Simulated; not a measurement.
# Simulated STM of Pb(100)-(2x1)-Co, hollow site

Aim: Tersoff-Hamann images and vacuum spectra of Pb(100)-(2x1)-Co, hollow site.

Program: an electronic-structure code. Level of theory: plane-wave DFT, PBE-D3(BJ), built-in PAW, in the first sound run; inputs show where later runs differ. Results are calculated unless marked as measured.

### Step 1. Set-up

The cell holds 9 atoms: 8 Pb and 1 Co. Cell: a = 7.000 Å, b = 3.500 Å, c = 25.677 Å, α = 90.0°, β = 90.0°, γ = 90.0°. Vacuum lies along c.

### Step 2. Relaxing the slab

The structure is relaxed first, because levels and dipoles at a surface follow the positions of the outer atoms.

input.yaml reads:

```yaml
crystal:
  lattice:
    - [7.0003571337, 0.0, 0.0]
    - [0.0, 3.5001785669, 0.0]
    - [0.0, 0.0, 25.677481936]
  atoms:
    - { symbol: Pb, position: [0.25, 0.5, 0.331029344] }
    - { symbol: Pb, position: [0.75, 0.5, 0.331029344] }
    - { symbol: Pb, position: [0.0, 0.0, 0.4274173] }
    - { symbol: Pb, position: [0.5, 0.0, 0.4274173] }
    - { symbol: Pb, position: [0.25, 0.5, 0.523805256] }
    - { symbol: Pb, position: [0.75, 0.5, 0.523805256] }
    - { symbol: Pb, position: [0.0, 0.0, 0.6201932121] }
    - { symbol: Pb, position: [0.5, 0.0, 0.6201932121] }
    - { symbol: Co, position: [0.25, 0.5, 0.668970656], spin: 2.0 }
magnetization:
  spin_polarized: true
kpoints:
  mp_grid: { grid: [4, 8, 1] }
hamiltonian:
  xc: pbe
  dispersion: d3bj
scf:
  occupations: { method: fermi_dirac, width: 0.1 }
  convergence: { dr2_threshold: 1.0e-08 }
efield:
  axis: 3
  dipole_correction: true
  ramp_position: 0.97
  ramp_width: 0.06
relax:
  f_tol: 0.015
  max_steps: 90
  constraints: [{ sites: [0, 1, 2, 3] }]
output:
  write_potential: true
  write_density: true
  volumetric_format: npy
```

Launch:

```bash
$ dft run input.yaml --threads 4 --pin off --max-ram 12288MiB --backend cpu --events-out ev --progress --plain --runs-dir out
```

Numbers of over 12 decimals in the logs are rounded to 6 here.

The log of the run:

```text
Engine: dft, aarch64-unknown-linux-gnu
Pseudopotentials: kind: paw
Pseudopotential: Pb, paw, valence charge 14, recommended cutoff 420 eV (normal), Pb.paw
Pseudopotential: Co, paw, valence charge 17, recommended cutoff 420 eV (normal), Co.paw
Functional definition: PBE
  parameter kappa = 0.804
  parameter beta = 0.066725
  exchange = pbe_x(kappa = kappa, mu = beta*pi^2/3)
  correlation = pbe_c(beta = beta)
Crystal: 9 atoms, lattice volume = 629.163 Å³
Basis set: ecut = 420 eV, 12265 PW (Γ), exchange–correlation on 96×48×360 points (8 copies of the dense FFT grid, shifted against one another)
Bands: 79, of which v1, the nominal top of the filled ones, is band 65 counted from 1 (64 counted from 0)
Symmetry: 4 space group operations
k-points: 15 of 32
Non-local potential: Pb, projectors of the file, l = 0: 2, l = 1: 2, l = 2: 2, l = 3: 2
Non-local potential: Co, projectors of the file, l = 0: 3, l = 1: 2, l = 2: 3, l = 3: 1
PAW form: soft (Blöchl's): semilocal exchange-correlation on the pseudo side does not see the compensation charge
PAW one-centre angular grid: Pb, 590 points (default); XC on 64 Gauss nodes
PAW one-centre angular grid: Co, 590 points (default); XC on 64 Gauss nodes
Initial density: superposition of atomic densities (neutral atoms: chi_scale 0, normalization atom)
Starting moments: Σ|m| = 2 μB on 1 of 9 sites
Initial wavefunctions: pseudopotential atomic-orbital guess
Functional: x = pbe(κ = 0.804, μ = 0.219515), c = pbe(β = 0.066725)
SCF iter   1: F=—  HF=-100375.886897 eV  |F-HF|=—  |Δ(HF+E_count)|=         —  Δρ=1.37e-2 (↑1.07e-2 ↓1.37e-2)  dr2=9.00e0  dr2_m=3.76e-2  M=1.745 μB ∫|m|=1.961 μB  β_m=1.00  ethr=3.10e-3  p=-0.000 e·Å  D=-5.17e-8 V/Å  ΔV_dip=0.00 eV  dr2_dipole=2.31e0  V_vac-E_F(+/−)=5.00/5.00 eV  ⟨swp⟩=10.3  Hψ=10532  notcnv=0
Mixer restart at iter 1: flushing history
efield: sawtooth ramp at fractional position 0.9700 (set: `efield.ramp_position`, or a place that a band, a saddle search or an elastic batch's reference lends), width 0.0600; the density the first Hamiltonian is built on has a dipole p = -0.000 e·Å; the dipole correction subtracts the counter field D = -5.17e-8 V/Å, which shifts the + side's vacuum level by +0.00 eV against the − side's; the planar-averaged density in the ramp window peaks in size at 2.2e-6 e/Å³
preconditioner: auto → LDOS  [metal: Δε(μ)=0.034 eV  Ē_g=14.769 eV  σ=0.100 eV  W_gap=0.09  n_scr=102 (ndim 8)  ℏωp=16.3 eV  f_vac=0.530  D(μ)=7.68/eV (n_scr^D=30)]
spin=Collinear: LDOS preconditioning applied to the charge; magnetization (m = ρ↑ − ρ↓) channel mixes plain (no charge-response kernel on spin).
SCF iter   2: F=—  HF=-100376.301716 eV  |F-HF|=—  |Δ(HF+E_count)|=   4.15e-1  Δρ=6.41e-3 (↑6.41e-3 ↓6.32e-3)  dr2=3.61e0  dr2_m=3.31e-3  M=1.739 μB ∫|m|=2.047 μB  β_m=0.49  ethr=3.10e-3  p=-0.009 e·Å  D=-2.61e-3 V/Å  ΔV_dip=0.07 eV  dr2_dipole=1.09e0  V_vac-E_F(+/−)=4.67/4.60 eV  ⟨swp⟩=2.3  Hψ=3466  notcnv=0  defer=43
density mixer auto → msr1: a metal under ldos (density of states about μ 0.81 of a free-electron gas's, 102 screened modes)
SCF iter   3: F=—  HF=-100377.010833 eV  |F-HF|=—  |Δ(HF+E_count)|=   7.09e-1  Δρ=1.97e-3 (↑1.97e-3 ↓1.78e-3)  dr2=4.42e-2  dr2_m=8.93e-3  M=1.700 μB ∫|m|=2.107 μB  β_m=0.61  ethr=2.80e-3  p=-0.043 e·Å  D=-1.25e-2 V/Å  ΔV_dip=0.32 eV  dr2_dipole=5.74e-4  V_vac-E_F(+/−)=4.16/3.84 eV  ⟨swp⟩=3.1  Hψ=3629  notcnv=0  defer=41
SCF iter   4: F=—  HF=-100377.146199 eV  |F-HF|=—  |Δ(HF+E_count)|=         —  Δρ=2.92e-3 (↑2.92e-3 ↓1.65e-3)  dr2=1.99e-2  dr2_m=2.72e-2  M=1.608 μB ∫|m|=1.987 μB  β_m=0.61  ethr=3.42e-5  p=-0.041 e·Å  D=-1.18e-2 V/Å  ΔV_dip=0.30 eV  dr2_dipole=1.77e-3  V_vac-E_F(+/−)=4.04/3.74 eV  ⟨swp⟩=2.4  Hψ=5091  notcnv=0  defer=41
SCF iter   5: F=—  HF=-100377.159561 eV  |F-HF|=—  |Δ(HF+E_count)|=   1.34e-2  Δρ=1.84e-3 (↑1.63e-3 ↓1.84e-3)  dr2=2.38e-3  dr2_m=1.68e-2  M=1.574 μB ∫|m|=1.935 μB  β_m=0.71  ethr=1.54e-5  p=-0.041 e·Å  D=-1.17e-2 V/Å  ΔV_dip=0.30 eV  dr2_dipole=6.46e-5  V_vac-E_F(+/−)=3.98/3.68 eV  ⟨swp⟩=2.0  Hψ=3754  notcnv=0  defer=41
SCF iter   6: F=—  HF=-100377.166797 eV  |F-HF|=—  |Δ(HF+E_count)|=   7.24e-3  Δρ=7.87e-4 (↑7.87e-4 ↓4.09e-4)  dr2=5.92e-3  dr2_m=6.82e-4  M=1.544 μB ∫|m|=1.884 μB  β_m=0.64  ethr=1.84e-6  p=-0.036 e·Å  D=-1.05e-2 V/Å  ΔV_dip=0.27 eV  dr2_dipole=1.12e-6  V_vac-E_F(+/−)=3.92/3.65 eV  ⟨swp⟩=2.7  Hψ=4772  notcnv=0  defer=41
SCF iter   7: F=—  HF=-100377.165365 eV  |F-HF|=—  |Δ(HF+E_count)|=   1.43e-3  Δρ=2.38e-4 (↑6.12e-5 ↓2.38e-4)  dr2=6.49e-4  dr2_m=1.08e-4  M=1.536 μB ∫|m|=1.867 μB  β_m=0.82  ethr=1.84e-6  p=-0.035 e·Å  D=-1.02e-2 V/Å  ΔV_dip=0.26 eV  dr2_dipole=2.11e-4  V_vac-E_F(+/−)=3.91/3.65 eV  ⟨swp⟩=2.1  Hψ=4581  notcnv=0  defer=41
SCF iter   8: F=—  HF=-100377.165642 eV  |F-HF|=—  |Δ(HF+E_count)|=   2.77e-4  Δρ=1.78e-4 (↑3.11e-5 ↓1.78e-4)  dr2=4.85e-5  dr2_m=5.36e-5  M=1.542 μB ∫|m|=1.869 μB  β_m=0.91  ethr=5.03e-7  p=-0.035 e·Å  D=-1.01e-2 V/Å  ΔV_dip=0.26 eV  dr2_dipole=2.98e-6  V_vac-E_F(+/−)=3.92/3.66 eV  ⟨swp⟩=2.0  Hψ=2818  notcnv=0  defer=41
SCF iter   9: F=—  HF=-100377.165875 eV  |F-HF|=—  |Δ(HF+E_count)|=   2.33e-4  Δρ=1.44e-4 (↑2.89e-5 ↓1.44e-4)  dr2=3.64e-5  dr2_m=3.32e-5  M=1.543 μB ∫|m|=1.866 μB  β_m=0.95  ethr=3.76e-8  p=-0.035 e·Å  D=-1.01e-2 V/Å  ΔV_dip=0.26 eV  dr2_dipole=7.15e-9  V_vac-E_F(+/−)=3.92/3.66 eV  ⟨swp⟩=2.4  Hψ=4405  notcnv=0  defer=41
SCF iter  10: F=—  HF=-100377.166145 eV  |F-HF|=—  |Δ(HF+E_count)|=   2.70e-4  Δρ=8.56e-5 (↑2.87e-5 ↓8.56e-5)  dr2=1.62e-5  dr2_m=1.42e-5  M=1.546 μB ∫|m|=1.863 μB  β_m=0.98  ethr=2.82e-8  p=-0.035 e·Å  D=-1.00e-2 V/Å  ΔV_dip=0.26 eV  dr2_dipole=5.78e-7  V_vac-E_F(+/−)=3.91/3.66 eV  ⟨swp⟩=3.0  Hψ=5247  notcnv=0  defer=41
SCF iter  11: F=—  HF=-100377.166240 eV  |F-HF|=—  |Δ(HF+E_count)|=   9.49e-5  Δρ=4.12e-5 (↑2.37e-5 ↓4.12e-5)  dr2=1.26e-5  dr2_m=4.18e-6  M=1.550 μB ∫|m|=1.864 μB  β_m=0.95  ethr=1.26e-8  p=-0.035 e·Å  D=-9.98e-3 V/Å  ΔV_dip=0.26 eV  dr2_dipole=1.10e-6  V_vac-E_F(+/−)=3.91/3.66 eV  ⟨swp⟩=3.1  Hψ=6335  notcnv=0  defer=41
SCF iter  12: F=—  HF=-100377.166241 eV  |F-HF|=—  |Δ(HF+E_count)|=   9.28e-7  Δρ=1.71e-5 (↑1.14e-5 ↓1.71e-5)  dr2=2.40e-6  dr2_m=5.39e-7  M=1.550 μB ∫|m|=1.865 μB  β_m=0.98  ethr=9.77e-9  p=-0.035 e·Å  D=-9.96e-3 V/Å  ΔV_dip=0.26 eV  dr2_dipole=2.41e-9  V_vac-E_F(+/−)=3.91/3.66 eV  ⟨swp⟩=2.0  Hψ=4302  notcnv=0  defer=41
[...]
Mixer restart at iter 2: flushing history
density mixer auto → msr1: a metal under ldos (density of states about μ 0.76 of a free-electron gas's, 102 screened modes)
SCF iter   3: F=—  HF=-100377.878765 eV  |F-HF|=—  |Δ(HF+E_count)|=   5.09e-6  Δρ=1.85e-4 (↑1.85e-4 ↓1.57e-4)  dr2=1.26e-4  dr2_m=1.26e-4  M=0.672 μB ∫|m|=0.839 μB  β_m=0.52  ethr=2.13e-7  p=-0.017 e·Å  D=-4.91e-3 V/Å  ΔV_dip=0.13 eV  dr2_dipole=7.79e-6  V_vac-E_F(+/−)=3.92/3.80 eV  ⟨swp⟩=1.5  Hψ=2418  notcnv=0  defer=48
SCF iter   4: F=—  HF=-100377.878808 eV  |F-HF|=—  |Δ(HF+E_count)|=   4.34e-5  Δρ=1.60e-4 (↑1.60e-4 ↓1.36e-4)  dr2=1.15e-5  dr2_m=1.25e-4  M=0.682 μB ∫|m|=0.852 μB  β_m=0.82  ethr=9.77e-8  p=-0.017 e·Å  D=-4.96e-3 V/Å  ΔV_dip=0.13 eV  dr2_dipole=9.42e-8  V_vac-E_F(+/−)=3.92/3.80 eV  ⟨swp⟩=2.1  Hψ=4337  notcnv=0  defer=48
SCF iter   5: F=—  HF=-100377.878826 eV  |F-HF|=—  |Δ(HF+E_count)|=   1.78e-5  Δρ=9.81e-5 (↑6.88e-5 ↓9.81e-5)  dr2=1.60e-5  dr2_m=3.83e-5  M=0.693 μB ∫|m|=0.866 μB  β_m=0.79  ethr=8.89e-9  p=-0.017 e·Å  D=-5.01e-3 V/Å  ΔV_dip=0.13 eV  dr2_dipole=8.04e-7  V_vac-E_F(+/−)=3.92/3.80 eV  ⟨swp⟩=3.0  Hψ=4790  notcnv=0  defer=48
SCF iter   6: F=—  HF=-100377.878824 eV  |F-HF|=—  |Δ(HF+E_count)|=   1.97e-6  Δρ=4.20e-5 (↑4.20e-5 ↓1.79e-5)  dr2=1.65e-5  dr2_m=1.66e-6  M=0.706 μB ∫|m|=0.882 μB  β_m=0.78  ethr=8.89e-9  p=-0.017 e·Å  D=-5.03e-3 V/Å  ΔV_dip=0.13 eV  dr2_dipole=1.19e-6  V_vac-E_F(+/−)=3.92/3.80 eV  ⟨swp⟩=2.5  Hψ=4587  notcnv=0  defer=48
SCF iter   7: F=—  HF=-100377.878828 eV  |F-HF|=—  |Δ(HF+E_count)|=   3.53e-6  Δρ=1.94e-5 (↑1.94e-5 ↓6.83e-6)  dr2=2.74e-6  dr2_m=4.69e-7  M=0.707 μB ∫|m|=0.884 μB  β_m=0.69  ethr=8.89e-9  p=-0.017 e·Å  D=-5.02e-3 V/Å  ΔV_dip=0.13 eV  dr2_dipole=3.74e-8  V_vac-E_F(+/−)=3.92/3.80 eV  ⟨swp⟩=2.0  Hψ=4350  notcnv=0  defer=48
SCF iter   8: F=—  HF=-100377.878829 eV  |F-HF|=—  |Δ(HF+E_count)|=   1.03e-6  Δρ=4.27e-6 (↑4.27e-6 ↓2.82e-6)  dr2=1.69e-7  dr2_m=4.44e-8  M=0.706 μB ∫|m|=0.882 μB  β_m=0.80  ethr=2.12e-9  p=-0.017 e·Å  D=-5.01e-3 V/Å  ΔV_dip=0.13 eV  dr2_dipole=2.42e-11  V_vac-E_F(+/−)=3.92/3.80 eV  ⟨swp⟩=2.2  Hψ=4016  notcnv=0  defer=48
SCF iter   9: F=—  HF=-100377.878829 eV  |F-HF|=—  |Δ(HF+E_count)|=   8.37e-7  Δρ=1.04e-6 (↑8.29e-7 ↓1.04e-6)  dr2=2.10e-8  dr2_m=4.17e-10  M=0.706 μB ∫|m|=0.882 μB  β_m=0.74  ethr=1.31e-10  p=-0.017 e·Å  D=-5.01e-3 V/Å  ΔV_dip=0.13 eV  dr2_dipole=3.83e-10  V_vac-E_F(+/−)=3.92/3.80 eV  ⟨swp⟩=2.4  Hψ=4176  notcnv=0  defer=48
SCF iter  10: F=—  HF=-100377.878829 eV  |F-HF|=—  |Δ(HF+E_count)|=   1.53e-8  Δρ=5.48e-7 (↑5.48e-7 ↓4.04e-7)  dr2=1.27e-9  dr2_m=1.11e-9  M=0.706 μB ∫|m|=0.882 μB  β_m=0.79  ethr=1.62e-11  p=-0.017 e·Å  D=-5.01e-3 V/Å  ΔV_dip=0.13 eV  dr2_dipole=5.09e-12  V_vac-E_F(+/−)=3.92/3.80 eV  ⟨swp⟩=2.0  Hψ=4057  notcnv=0  defer=48
SCF iter  11: F=-100377.878829 eV  HF=-100377.878829 eV  |F-HF|=1.06e-9  |Δ(HF+E_count)|=   4.57e-9  Δρ=3.14e-7 (↑8.54e-8 ↓3.14e-7)  dr2=1.28e-9  dr2_m=1.44e-10  M=0.706 μB ∫|m|=0.882 μB  ethr=1.00e-12  p=-0.017 e·Å  D=-5.01e-3 V/Å  ΔV_dip=0.13 eV  dr2_dipole=7.12e-11  V_vac-E_F(+/−)=3.92/3.80 eV  ⟨swp⟩=6.0  Hψ=13905  notcnv=0
SCF 8 converged in 11 iterations: F = -100377.878829 eV  dr2 = 1.28e-9
relax step   8: F+E_penalty+E_count = -100377.87882942 eV  Δ(F+E_penalty+E_count) = -1.317e-3 eV  max|allowed force component| = 1.142e-2 eV/Å  Δτ_max = 0.0158 Å  (11 SCF iters, accepted)
NSCF: frozen V_eff on 15 k-points
the band table was solved once a step of the walk had ended and its energy, with any forces and stress, was formed, with the checks that follow a solve (11064 applications of the Hamiltonian). They found nothing against the state; the energy, forces and stress were not computed again (output.eigenvalues in the input reference)
WARN: The output density's exchange-correlation potential varies sharply where the density is thin. Do not read a vacuum level from v_tot or v_xc, or from such a field of the output density. On a cell that repeats whose density bears no net charge and no dipole along the vacuum's axis use v_es (v_loc + v_h of the components); under efield.dipole_correction with no amplitude use v_es + v_field, which holds any externa [...]
SCF converged after 11 iterations
Magnetization: 0.7057 μB (64.8528 up, 64.1472 down)
Absolute magnetization: 0.8823 μB (∫|ρ↑−ρ↓|, with the PAW one-centre terms)
Spin contamination: 0.0850 ħ² per cell (⟨S²⟩ above its minimum at these occupations)
Per-site moments (μB) at R_I (Å): [(0.019647, 1.443824), (0.00647603, 1.443824), (0.00124208, 1.443824), (0.00124208, 1.443824), (-0.00626613, 1.057959), (0.022325, 1.443824), (-0.00117109, 1.079914), (-0.00117109, 1.079914), (0.654755, 1.057959)]
Free energy (F): -100377.878829 eV
Harris-Foulkes:  -100377.878829 eV  (|F-HF|=1.06e-9)
Internal energy: -100377.634243 eV  (E = F + TS)
E sigma→0 (E₀):  -100377.756536 eV
Entropy (-TS):   -0.244586 eV (-27.176 meV/atom)
Fermi energy:    2.222268 eV
Dipole field:    D = -0.004999 V/Å  (p = -0.017382 e·Å, saw-weighted, corrected)
Work function:   Φ+ = 3.9242 eV   Φ− = 3.7958 eV
Levels:          The Fermi level and band energies are counted from a zero that moves with the ramp; work functions are not
--- Per-component energies (eV) ---
  E_band       = -1771.892362
  E_kinetic    = 2765.343741
  E_local      = -105914.146277  (includes V_loc(G=0)·N_el)
  E_nonlocal   = 3261.039731
  E_hartree    = 51279.963576
  E_xc         = -1919.810815
  E_vxc        = -1258.017986  (∫ρ·V_xc dr)
  E_paw        = -84770.644244  (= ΣΔE_a)
  E_vpaw       = -3186.034668  (= ΣTr[D̂ρ^β])
  E_aug_tail   = 0.000471  (compensation charges beyond the density's cutoff)
  E_efield     = 0.000043  (sawtooth field / dipole correction)
  E_vefield    = -0.010036  (∫n·V_field dr)
  E_ewald      = 34923.357007
  E_disp       = -2.737477  (pairwise vdW)
  E_smearing   = -0.244586  (= −TS)
  E_closure    = -0.000000  (closes the sum)
  Σ components = -100377.878829   (vs F -100377.878829, Δ=0.00e0)
--- Forces (eV/Å), atoms counted from 1 ---
  atom   1  Pb    -0.00000000    -0.00000000     0.16801043
  atom   2  Pb    -0.00000000     0.00000000     0.03157527
  atom   3  Pb    -0.06407274    -0.00000000    -0.09887532
  atom   4  Pb     0.06407274     0.00000000    -0.09887532
  atom   5  Pb     0.00000000     0.00000000    -0.01141667
  atom   6  Pb     0.00000000    -0.00000000    -0.00593695
  atom   7  Pb    -0.00112638    -0.00000000     0.00816925
  atom   8  Pb     0.00112638     0.00000000     0.00816925
  atom   9  Co     0.00000000    -0.00000000    -0.00081368
  max |Σ_I F_I| component: 6.25e-6 eV/Å
--- Band table (eV; the first three rows and the last of 30) ---
  k-point 0 ↑: bands = [... 61 lower, 1.2745, 1.5809, 3.0318, 3.4847, 4.0099, 4.8098, 4.8448, 5.0965, ... 10 higher]
  k-point 1 ↑: bands = [... 61 lower, 1.2539, 1.5940, 3.0849, 3.3040, 3.4818, 3.5875, 4.6593, 4.9373, ... 10 higher]
  k-point 2 ↑: bands = [... 61 lower, 1.3106, 1.3551, 1.7028, 2.1898, 3.1229, 3.4604, 3.5267, 3.6818, ... 10 higher]
  k-point 14 ↓: bands = [... 61 lower, 1.5103, 1.6478, 1.6642, 2.2707, 3.2664, 3.4031, 3.5349, 3.6193, ... 10 higher]
--- Relaxed structure (8 steps of the walk, 8 accepted, 0 SCFs on fresh bases) ---
  F+E_penalty+E_count = -100377.87882942 eV   max|allowed force component| = 1.142e-2 eV/Å
  atoms:
    - { symbol: Pb, position: [0.250000, 0.5, 0.331029344] }
    - { symbol: Pb, position: [0.750000, 0.5, 0.331029344] }
    - { symbol: Pb, position: [0.0, 0.0, 0.427417] }
    - { symbol: Pb, position: [0.500000, 0.0, 0.427417] }
    - { symbol: Pb, position: [0.250000, 0.5, 0.525040] }
    - { symbol: Pb, position: [0.750000, 0.5, 0.530049] }
    - { symbol: Pb, position: [-0.025494, 0, 0.635347] }
    - { symbol: Pb, position: [0.525494, 0, 0.635347] }
    - { symbol: Co, position: [0.250000, 0.5, 0.624923] }
```

Run time: 13 min. Hardware: 4 threads of Arm Neoverse N1, shared host; peak memory 2.1 GiB.

The steps of the relaxation:

| step | energy less that of the first step (eV) | largest force component (eV/Å) |
| --- | --- | --- |
| 1 | 0.0000 | 0.8912 |
| 2 | -0.2216 | 0.5918 |
| 3 | -0.3267 | 0.3098 |
| 4 | -0.4550 | 0.5308 |
| 5 | -0.5825 | 0.4319 |
| 6 | -0.6848 | 0.1835 |
| 7 | -0.7113 | 0.0997 |
| 8 | -0.7126 | 0.0114 |

The run keeps the 4 symmetry operations that it works with, so distortions that break them were not tested.

The atoms that moved most (Å):

| atom | dx | dy | dz | length |
| --- | --- | --- | --- | --- |
| Co9 | 0.000 | 0.000 | -1.131 | 1.131 |
| Pb7 | -0.178 | 0.000 | 0.389 | 0.428 |
| Pb8 | 0.178 | 0.000 | 0.389 | 0.428 |
| Pb6 | 0.000 | 0.000 | 0.160 | 0.160 |
| Pb5 | 0.000 | 0.000 | 0.032 | 0.032 |

This step gave:

| Item | Value |
| --- | --- |
| energy at zero smearing | -100377.7565 eV |
| total moment | 0.7057 μB |
| work function, upper face | 3.924 eV |
| work function, lower face | 3.796 eV |
| dipole along the normal | -0.01738 e·Å |
| step between the vacuum levels | 0.1284 eV |

Site moment by atom:

| atom | site moment (μB) |
| --- | --- |
| Pb1 | 0.020 |
| Pb2 | 0.006 |
| Pb3 | 0.001 |
| Pb4 | 0.001 |
| Pb5 | -0.006 |
| Pb6 | 0.022 |
| Pb7 | -0.001 |
| Pb8 | -0.001 |
| Co9 | 0.655 |

The relaxation took 8 steps and lowered the energy by 0.71 eV; the largest force on the free atoms ends at 0.011 eV/Å.

The work function of the upper face is 3.92 eV.

[end of part 1 of 5]

[Logs are printed without paths, hosts, clocks, repeated set-up lines and the standing remarks that a program may print on its own settings, such as how far it seeks lower states.]

[Hosts, paths, dates, database ids (printed as entryN), source tags and the programs' standing remarks are cut or masked in the printed files.]
